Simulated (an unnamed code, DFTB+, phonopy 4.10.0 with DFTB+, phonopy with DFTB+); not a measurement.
# LiY (Pm-3m): a ladder of cost for phonons

What does a cheap method lose on the vibrations of LiY (Pm-3m)?

Program: the unnamed code. Level of theory: DFT PBEsol, scalar-relativistic, plane waves, PAW (first level). Results are calculated unless marked as measured.

Report form: the programs' logs are mostly left out.

The structure was built from a prototype and need not be the compound's stable phase.

## 1. Set-up

Symmetry: Pm-3m, No. 221, cubic system. The conventional cell has a = 3.521 Å, b = 3.521 Å, c = 3.521 Å, α = 90.00°, β = 90.00°, γ = 90.00°. Nearest to Y lie 8 Li at 3.05 Å. Li has 8 Y at 3.05 Å nearest. Farther neighbours are not listed.

## 2. A probe with smearing

A cheap run with smearing and empty bands tells whether the crystal has a gap, which sets the smearing width and the k meshes later on.

input.yaml

```yaml
crystal:
  lattice:
    - [3.5208, 0.0, 0.0]
    - [0.0, 3.5208, 0.0]
    - [0.0, 0.0, 3.5208]
  atoms:
    - { symbol: "Y", position: [0.5, 0.5, 0.5] }
    - { symbol: Li, position: [0.0, 0.0, 0.0] }
kpoints:
  mp_grid: { grid: [6, 6, 6] }
hamiltonian:
  xc: pbesol
scf:
  occupations: { method: gaussian, width: 0.1 }
output:
  forces: true
  stress: true
  eigenvalues: true
```

The run is started by

```
> dft run input.yaml --threads 2 --pin off --max-ram 5120MiB --backend cpu --events-out ev --progress --plain --runs-dir out
```

It took 0.34 s on 2 threads of Intel Xeon 6975P-C (Granite Rapids), shared host; peak memory 0.33 GiB; 0.52 s of CPU time.

Worked out from the results:

| Property | Result |
| --- | --- |
| pressure | 5.422 GPa |
| volume per atom | 21.82 Å³ |
| gap on the k-mesh | 0 eV |

No gap opens on this mesh, so smearing is kept; the start stands at 5.4 GPa.

## 3. Relaxation

Harmonic phonons need atoms free of forces, and the cell at zero pressure is wanted, so the reference level first brings cell and atoms to rest.

input.yaml, the sections that differ from step 2:

```yaml
kpoints:
  mp_grid: { grid: [10, 10, 10] }
output:
  forces: true
  stress: true
  eigenvalues: true
  write_density: true
  write_potential: true
  elf: true
  volumetric_format: npy
relax:
  adjacent_minimum: "off"
  f_tol: 0.005
  max_steps: 80
  cell: { stress_tol: 0.05 }
# crystal, hamiltonian, scf: as in step 2
```

Elapsed: 2.8 s, on 2 threads; peak memory 0.39 GiB; 5 s of CPU time.

The steps of the relaxation:

```csv
step,energy less that of the first step (eV),largest force component (eV/Å),pressure (GPa),volume (Å³)
1,0.0000,0.0000,5.44,43.64
2,-0.0969,0.0000,-0.25,50.34
3,-0.0972,0.0000,-0.04,50.00
4*,-0.0973,0.0000,-0.04,50.00
```

Relaxation steps marked * repeat the geometry before them on a plane-wave basis chosen anew for their cell, so energy and pressure can jump there.

Forces are held to the 48 operations that the run works with; a distortion that breaks them can't arise in this run.

```csv
"conventional cell, symmetrised",before,after,change
a (Å),3.521,3.684,+4.6 %
b (Å),3.521,3.684,+4.6 %
c (Å),3.521,3.684,+4.6 %
volume (Å³/atom),21.82,25.00,+14.6 %
```

The relaxed structure:

```
Y Li
1.0
     3.68404    0.00000    0.00000
     0.00000    3.68404    0.00000
     0.00000    0.00000    3.68404
Y Li
1 1
Direct
  0.50000 0.50000 0.50000
  0.00000 0.00000 0.00000
```

Numbers from this step:

| Item | Value |
| --- | --- |
| pressure | -0.03763 GPa |
| volume per atom | 25.00 Å³ |

## 4. Relaxing the cell and atoms

The search is taken up again from its last cell.

Edit input.yaml of step 3 so:

```diff
@@ -2,5 +2,5 @@
   lattice:
-    - [3.5208, 0.0, 0.0]
-    - [0.0, 3.5208, 0.0]
-    - [0.0, 0.0, 3.5208]
+    - [3.6840393809, 0.0, 0.0]
+    - [0.0, 3.6840393809, 0.0]
+    - [0.0, 0.0, 3.6840393809]
   atoms:
```

It took 1.5 s on 2 threads; peak memory 0.4 GiB.

Little changed from the start: no atom moved by 0.005 Å and no cell edge by 0.1 %.

## 5. Tight relaxation

Linear response wants forces and stress near zero, so the relaxation is tightened. Mesh or smearing change with it, which can move the cell a little.

input.yaml, the sections that differ from step 4:

```yaml
kpoints:
  mp_grid: { grid: [12, 12, 12] }
scf:
  occupations: { method: methfessel_paxton, width: 0.15 }
output:
  forces: true
  stress: true
  eigenvalues: true
relax:
  adjacent_minimum: "off"
  f_tol: 0.001
  max_steps: 60
  cell: { stress_tol: 0.01 }
# crystal, hamiltonian: as in step 4
```

Elapsed: 3.7 s, on 2 threads; peak memory 0.42 GiB; 6.9 s of CPU time.

Little changed from the start: no atom moved by 0.005 Å and no cell edge by 0.1 %.

Numbers from this step:

```yaml
pressure: 2.53e-5 GPa
volume_per_atom: 24.95 Å³
```

The pressure is down to 2.5e-5 GPa, small enough for phonons.

## 6. Reference phonons by linear response

Linear response needs no supercell and no finite shift, so it serves as the reference.

input.yaml

```yaml
crystal:
  lattice:
    - [3.6816344495, 0.0, 0.0]
    - [0.0, 3.6816344495, 0.0]
    - [0.0, 0.0, 3.6816344495]
  atoms:
    - { symbol: "Y", position: [0.5, 0.5, 0.5] }
    - { symbol: Li, position: [0.0, 0.0, 0.0] }
kpoints:
  mp_grid: { grid: [12, 12, 12] }
hamiltonian:
  xc: pbesol
scf:
  occupations: { method: methfessel_paxton, width: 0.15 }
output:
  eigenvalues: true
phonons:
  method: dfpt
  qmesh: [3, 3, 3]
  temperatures: { t_max: 1000, t_step: 50 }
  qpath:
    path:
      - [[0.0, 0.0, 0.0], [0.0, 0.5, 0.0], [0.5, 0.5, 0.0], [0.0, 0.0, 0.0], [0.5, 0.5, 0.5], [0.0, 0.5, 0.0]]
      - [[0.5, 0.5, 0.5], [0.5, 0.5, 0.0]]
    npoints: 12
```

Wall time 88 s (2 threads); peak memory 1.4 GiB; 2.9 min of CPU time.

Worked out from the results:

```
sum-rule residual before enforcement                               : 8.87e-5 eV/Å²
lowest frequency on the path                                       : 0 cm⁻¹
share of modes beyond 3i cm⁻¹ on the dense interpolated mesh       : 0
mean frequency                                                     : 192.5 cm⁻¹
Debye temperature (second moment)                                  : 414 K
logarithmic mean frequency                                         : 154.7 cm⁻¹
highest optical zone-centre mode (no LO-TO term)                   : 332.0 cm⁻¹
lowest optical zone-centre mode                                    : 332.0 cm⁻¹
lowest mode on the q mesh (acoustic ones at the zone centre apart) : 64.37 cm⁻¹
zero-point energy per atom                                         : 35.79 meV
heat capacity at 300 K                                             : 22.79 J/(mol atoms K)
vibrational entropy at 300 K                                       : 33.52 J/(mol atoms K)
```

Frequencies (cm⁻¹) at each irreducible wavevector; negative means imaginary. Frequencies by wavevector:

```csv
q (fractions),star,mode 1,mode 2,mode 3,mode 4,mode 5,mode 6
0 0 0,1,0,0,0,332,332,332
0 0 0.3333,6,72.44,72.44,91.6,296.3,326,326
0 0.3333 0.3333,12,64.37,68.89,93.04,285.1,292.6,336.2
0.3333 0.3333 0.3333,8,85.98,107.1,107.1,283.9,283.9,297.4
```

No LO-TO term; unit eigenvectors of the mass-weighted matrix. Modes at Γ, with each element's share of the kinetic energy:

```
mode  frequency (cm⁻¹)  symmetry  Y %  Li %
   1               0.0       T1u   93     7
   2               0.0       T1u   93     7
   3               0.0       T1u   93     7
   4             332.0       T1u    7    93
   5             332.0       T1u    7    93
   6             332.0       T1u    7    93
```

Displacements in mode 6 (332.0 cm⁻¹), the largest set to 1:
```
Y1  -0.08  0.00  0.00
Li2  1.00  0.00  0.00
```

The lowest mode on the 3×3×3 mesh, acoustic ones at Γ apart, lies at 64 cm⁻¹.

## 7. Displaced cells, DFTB+ GFN1-xTB

Moving one atom of a 3×3×3 supercell by 0.01 Å and reading all forces gives a row of force constants; symmetry keeps the number of cells small. Extended tight binding keeps a minimal basis and fitted matrix elements, to save cost against DFT; its parameters were fitted to molecules.

This step: GFN1-xTB tight binding, periodic (DFTB+ 25.1).

forces.py

```python
import os
import numpy as np
from ase.io import read, write
from ase.units import Rydberg
from ase.calculators.dftb import Dftb
from glob import glob

def calculator(label):
    return Dftb(label=label, directory=label, kpts={'size': (4, 4, 4), 'gamma': True}, Hamiltonian_='xTB', Hamiltonian_Method='GFN1-xTB', Hamiltonian_SCCTolerance=1e-8, Hamiltonian_MaxSCCIterations=200, Hamiltonian_Filling='Fermi { Temperature [K] = 1160 }', Hamiltonian_Mixer='Broyden { MixingParameter = 0.1 }')

forces = []
for name in sorted(glob('POSCAR-*')):
    atoms = read(name, format='vasp')
    atoms.calc = calculator(name.replace('POSCAR', 'disp'))
    forces.append(atoms.get_forces())
    print(name, 'energy', round(atoms.get_potential_energy(), 6), 'eV  largest force', round(float(abs(forces[-1]).max()), 5), 'eV/A', flush=True)
np.save('forces.npy', np.array(forces))
```

POSCAR

```
Y  Li
 1.0000000000000000
     3.6816344494720767   -0.0000000000000000    0.0000000000000000
    -0.0000000000000000    3.6816344494720767    0.0000000000000000
     0.0000000000000000    0.0000000000000000    3.6816344494720767
 Y   Li 
   1   1
Direct
  0.5000000000000000  0.5000000000000000  0.5000000000000000
  0.0000000000000000  0.0000000000000000 -0.0000000000000000
```

displace.py

```python
import phonopy
from phonopy.interface.calculator import read_crystal_structure, write_supercells_with_displacements
cell, info = read_crystal_structure('POSCAR', interface_mode='vasp')
ph = phonopy.Phonopy(cell, supercell_matrix=[3, 3, 3], primitive_matrix='P')
ph.generate_displacements(distance=0.01)
write_supercells_with_displacements('vasp', ph.supercell, ph.supercells_with_displacements)
ph.save('phonopy_disp.yaml')
print(len(ph.supercells_with_displacements), 'displaced supercells of', len(ph.supercell), 'atoms')
```

The run is started by

```
> python displace.py
> OMP_NUM_THREADS=2 python forces.py
```

The largest force components lie between 0.0015 and 0.0077 eV/Å; forces this small want a tight SCF.

## 8. Force constants by phonopy, DFTB+ GFN1-xTB

Forces over shifts give the constants, symmetry fills in the rest, and the drift of the forces is removed so that the acoustic modes vanish at Γ. Only wavevectors that fit the supercell are exact.

phonons.py

```python
import numpy as np
import phonopy

ph = phonopy.load('phonopy_disp.yaml', produce_fc=False, is_nac=False)
f = np.load('forces.npy')
ph.forces = f - f.mean(axis=1, keepdims=True)
ph.produce_force_constants()
ph.symmetrize_force_constants()
ph.run_mesh([3, 3, 3], is_gamma_center=True)
m = ph.get_mesh_dict()
for q, w, x in zip(m['qpoints'], m['weights'], m['frequencies']):
    print('q', np.round(q, 4), 'weight', w, 'THz', np.round(x, 3))
ph.run_mesh([15, 15, 15], is_gamma_center=True)
ph.run_thermal_properties(temperatures=[100, 300], cutoff_frequency=0.05)
for t, F, S, C in zip(*ph.thermal_properties.thermal_properties):
    print(f'T {t:.0f} K  F {F:.3f} kJ/mol  S {S:.3f} J/K/mol  Cv {C:.3f} J/K/mol')
```

The run is started by

```
> python phonons.py
```

Worked out from the results:

```yaml
share_of_modes_beyond_3i_cm_minus1_on_the_dense_interpolated_mesh: 0.3531
lowest_frequency_on_the_path: -76.73 cm⁻¹
highest_optical_zone_centre_mode_no_lo_to_term: 162.3 cm⁻¹
lowest_optical_zone_centre_mode: 162.3 cm⁻¹
lowest_mode_on_the_q_mesh_acoustic_ones_at_the_zone_centre_apart: -72.03 cm⁻¹
```

No LO-TO term; unit eigenvectors of the mass-weighted matrix. Modes at Γ, with each element's share of the kinetic energy:

```
mode  frequency (cm⁻¹)  symmetry  Y %  Li %
   1               0.0       T1u   93     7
   2               0.0       T1u   93     7
   3               0.0       T1u   93     7
   4             162.3       T1u    7    93
   5             162.3       T1u    7    93
   6             162.3       T1u    7    93
```

Frequencies (cm⁻¹) at each irreducible wavevector; negative means imaginary. Frequencies by wavevector:

| q (fractions) | star | mode 1 | mode 2 | mode 3 | mode 4 | mode 5 | mode 6 |
| --- | --- | --- | --- | --- | --- | --- | --- |
| 0 0 0 | 1 | 0 | 0 | 0 | 162.3 | 162.3 | 162.3 |
| 0.3333 0 0 | 6 | -72.03 | 18.37 | 18.37 | 170.2 | 170.2 | 200.5 |
| 0.3333 0.3333 0 | 12 | -63.51 | -58.52 | -18.66 | 171 | 184.3 | 189.4 |
| 0.3333 0.3333 0.3333 | 8 | -60.89 | 9 | 9 | 155.7 | 155.7 | 195.1 |

Phonopy, no LO-TO term. The phonon branches at the labelled points (cm⁻¹):

| point | branch 1 | branch 2 | branch 3 | branch 4 | branch 5 | branch 6 |
| --- | --- | --- | --- | --- | --- | --- |
| Γ | 0 | 0 | 0 | 162 | 162 | 162 |
| halfway | -63 | 19 | 19 | 167 | 167 | 190 |
| X | -77 | 14 | 14 | 173 | 173 | 209 |
| halfway | -72 | -45 | -19 | 172 | 180 | 197 |
| M | -68 | -68 | -30 | 171 | 186 | 186 |
| halfway | -58 | -49 | 11 | 169 | 181 | 188 |
| Γ | 0 | 0 | 0 | 162 | 162 | 162 |
| halfway | -69 | -28 | -28 | 167 | 167 | 198 |
| R | 50 | 50 | 50 | 148 | 148 | 148 |
| halfway | -58 | -57 | 41 | 141 | 184 | 194 |
| X | -77 | 14 | 14 | 173 | 173 | 209 |
| jump to R | 50 | 50 | 50 | 148 | 148 | 148 |
| halfway | -44 | -44 | 29 | 160 | 170 | 170 |
| M | -68 | -68 | -30 | 171 | 186 | 186 |

The phonon density of states has structure finer than the step of the table below, so its rows give means over 10 cm⁻¹, whole bins alone (the curve runs from -86.6 to 225 cm⁻¹). Peaks (cm⁻¹: height): Li 166.4: 0.0827, 186.0: 0.0747; Y -67.0: 0.0692, 17.3: 0.0423.

Phonopy on the run's constants, 15x15x15 mesh, Gaussian sigma 2.2 cm-1. Phonon density of states against wavenumber; means over each step; values in 1/cm⁻¹/cell:

| wavenumber (cm⁻¹) | Li | Y |
| --- | --- | --- |
| -80 | 8.7e-5 | 0.00422 |
| -70 | 0.00210 | 0.0480 |
| -60 | 0.00262 | 0.0435 |
| -50 | 0.00232 | 0.0341 |
| -40 | 0.00168 | 0.0258 |
| -30 | 7.3e-4 | 0.0168 |
| -20 | 4.6e-4 | 0.0170 |
| -10 | 3.2e-4 | 0.0101 |
| 0 | 1.9e-4 | 0.00794 |
| 10 | 4.4e-4 | 0.0205 |
| 20 | 5.0e-4 | 0.0305 |
| 30 | 2.1e-4 | 0.0160 |
| 40 | 1.3e-4 | 0.0107 |
| 50 | 1.5e-5 | 0.00321 |
| 60 | 0 | 4.0e-6 |
| 70 | 0 | 0 |
| 80 | 0 | 0 |
| 90 | 0 | 0 |
| 100 | 0 | 0 |
| 110 | 0 | 0 |
| 120 | 0 | 0 |
| 130 | 1.7e-5 | 0 |
| 140 | 0.00662 | 7.2e-5 |
| 150 | 0.0214 | 4.2e-4 |
| 160 | 0.0370 | 0.00110 |
| 170 | 0.0667 | 0.00212 |
| 180 | 0.0584 | 0.00342 |
| 190 | 0.0654 | 0.00364 |
| 200 | 0.0293 | 9.8e-4 |
| 210 | 0.00331 | 4.2e-5 |
| 220 | 3.6e-6 | 0 |

The thermal lines of the log leave the imaginary modes out and are not taken as results.

The top of the spectrum, reached at another wavevector, goes from 345 cm⁻¹ in the first level to 209 cm⁻¹ in the same cell, which was relaxed with PBEsol and not with GFN1-xTB. An imaginary mode of 72i cm⁻¹ appears.

## 9. The two compared: unnamed-code PBEsol and DFTB+ GFN1-xTB

Modes are matched by rank at each shared wavevector, so modes of unlike symmetry can be paired where their order differs.

Numbers from this step:

- root-mean-square difference: 128.5 cm⁻¹
- largest difference: 169.7 cm⁻¹
- root-mean-square difference on the path: 118.9 cm⁻¹
- largest difference on the path: 169.4 cm⁻¹

The 12 of 21 modes that differ most. Frequencies side by side:

```
q (reciprocal lattice)  mode  unnamed PBEsol (cm⁻¹)  DFTB+ GFN1-xTB (cm⁻¹)
                 0 0 0     4                   332                  162.3
                 0 0 0     5                   332                  162.3
                 0 0 0     6                   332                  162.3
            0 0 0.3333     1                 72.44                 -72.03
            0 0 0.3333     4                 296.3                  170.2
            0 0 0.3333     5                   326                  170.2
       0 0.3333 0.3333     1                 64.37                 -63.51
       0 0.3333 0.3333     2                 68.89                 -58.52
       0 0.3333 0.3333     6                 336.2                  189.4
  0.3333 0.3333 0.3333     1                 85.98                 -60.89
  0.3333 0.3333 0.3333     4                 283.9                  155.7
  0.3333 0.3333 0.3333     5                 283.9                  155.7
```

Lines: unnamed-code PBEsol. Phonon branches along the path, in cm⁻¹:

| point | branch 1 | branch 2 | branch 3 | branch 4 | branch 5 | branch 6 |
| --- | --- | --- | --- | --- | --- | --- |
| Γ | 0 | 0 | 0 | 332 | 332 | 332 |
| halfway | 59 | 59 | 78 | 308 | 328 | 328 |
| X | 84 | 84 | 101 | 285 | 324 | 324 |
| halfway | 73 | 77 | 88 | 280 | 299 | 334 |
| M | 60 | 66 | 66 | 274 | 274 | 345 |
| halfway | 54 | 68 | 100 | 299 | 307 | 331 |
| Γ | 0 | 0 | 0 | 332 | 332 | 332 |
| halfway | 86 | 86 | 86 | 298 | 298 | 314 |
| R | 128 | 128 | 128 | 268 | 268 | 268 |
| halfway | 65 | 98 | 108 | 275 | 298 | 310 |
| X | 84 | 84 | 101 | 285 | 324 | 324 |
| R | 128 | 128 | 128 | 268 | 268 | 268 |
| halfway | 100 | 101 | 101 | 271 | 271 | 309 |
| M | 60 | 66 | 66 | 274 | 274 | 345 |

The same for DFTB+ GFN1-xTB:

```csv
point,branch 1,branch 2,branch 3,branch 4,branch 5,branch 6
Γ,0,0,0,162,162,162
X,-77,14,14,173,173,209
M,-68,-68,-30,171,186,186
Γ,0,0,0,162,162,162
R,50,50,50,148,148,148
X,-77,14,14,173,173,209
R,50,50,50,148,148,148
M,-68,-68,-30,171,186,186
```

Differences on the mesh leave out the acoustic modes at Γ and count each listed wavevector once.

The largest difference on the solved modes is 169.7 cm⁻¹, 49 % of the first level's highest frequency, between 332 and 162 cm⁻¹ as paired by rank.

## 10. Relaxing the cell, DFTB+ GFN1-xTB

A level has its own equilibrium cell, which is sought here; levels that aren't relaxed below take the first one's cell. 

relax.py

```python
import os
import numpy as np
from ase.io import read, write
from ase.units import Rydberg
from ase.calculators.dftb import Dftb
from ase.constraints import FixSymmetry
from ase.optimize import BFGS
from ase.filters import FrechetCellFilter

def calculator(label):
    return Dftb(label=label, directory=label, kpts={'size': (12, 12, 12), 'gamma': True}, Hamiltonian_='xTB', Hamiltonian_Method='GFN1-xTB', Hamiltonian_SCCTolerance=1e-8, Hamiltonian_MaxSCCIterations=200, Hamiltonian_Filling='Fermi { Temperature [K] = 1160 }', Hamiltonian_Mixer='Broyden { MixingParameter = 0.1 }')

atoms = read('POSCAR')
atoms.set_constraint(FixSymmetry(atoms))
atoms.calc = calculator('relax')
opt = BFGS(FrechetCellFilter(atoms), trajectory='relax.traj')
if not opt.run(fmax=0.002, steps=60):
    raise RuntimeError('relaxation not converged')
print('cell', atoms.cell.cellpar().round(4), 'volume per atom', round(atoms.get_volume() / len(atoms), 4))
atoms.set_constraint()
if not os.environ.get('OMPI_COMM_WORLD_RANK', '0').strip('0'):
    write('POSCAR_relaxed', atoms, format='vasp', direct=True, parallel=False)
```

POSCAR is that of step 7.

The run is started by

```
> OMP_NUM_THREADS=2 python relax.py
```

The steps of the relaxation:

```csv
step,energy less that of the first step (eV),volume (Å³)
1,0.0000,49.90
2,-0.0001,49.94
3,-0.0007,50.18
4,-0.0029,50.69
5,-0.0106,51.82
6,-0.0409,54.66
7,-0.1657,63.65
8,-0.3208,85.92
9,-0.4080,91.13
10,-0.4321,96.98
11,-0.4400,95.60
12,-0.4329,92.36
13,-0.4432,94.65
14,-0.4437,94.27
15,-0.4436,94.02
16,-0.4437,94.06
```

| cell as run | before | after | change |
| --- | --- | --- | --- |
| a (Å) | 3.682 | 4.548 | +23.5 % |
| b (Å) | 3.682 | 4.548 | +23.5 % |
| c (Å) | 3.682 | 4.548 | +23.5 % |
| volume (Å³/atom) | 24.95 | 47.03 | +88.5 % |

The relaxed structure:

```xyz
2
Lattice="4.5478 0.0000 0.0000 0.0000 4.5478 0.0000 0.0000 0.0000 4.5478" Properties=species:S:1:pos:R:3 pbc="T T T"
Y     2.2739    2.2739    2.2739
Li    0.0000    0.0000    0.0000
```

Worked out from the results:

```
volume per atom : 47.03 Å³
```

Its volume is 88.5 % above that of the first level.

## 11. Forces on displaced supercells, DFTB+ GFN1-xTB (own cell)

forces.py is that of step 7.

POSCAR

```
Y  Li
 1.0000000000000000
     4.5477891000000019    0.0000000000000000    0.0000000000000000
     0.0000000000000000    4.5477891000000019    0.0000000000000000
     0.0000000000000000    0.0000000000000000    4.5477891000000019
 Y   Li 
   1   1
Direct
  0.5000000000000000  0.5000000000000000  0.5000000000000000
  0.0000000000000000  0.0000000000000000  0.0000000000000000
```

displace.py is that of step 7.

The run is started by

```
> python displace.py
> OMP_NUM_THREADS=2 python forces.py
```

The largest force components lie between 0.0028 and 0.0046 eV/Å; forces this small want a tight SCF.

[end of part 1 of 2]

[Host names and launcher messages were left out of these logs when they were recorded.]

[Logs are printed without paths, hosts, clocks, repeated set-up lines and the standing remarks that a program may print on its own settings, such as how far it seeks lower states.]

[Hosts, paths, dates, database ids (printed as entryN), source tags and the programs' standing remarks are cut or masked in the printed files.]
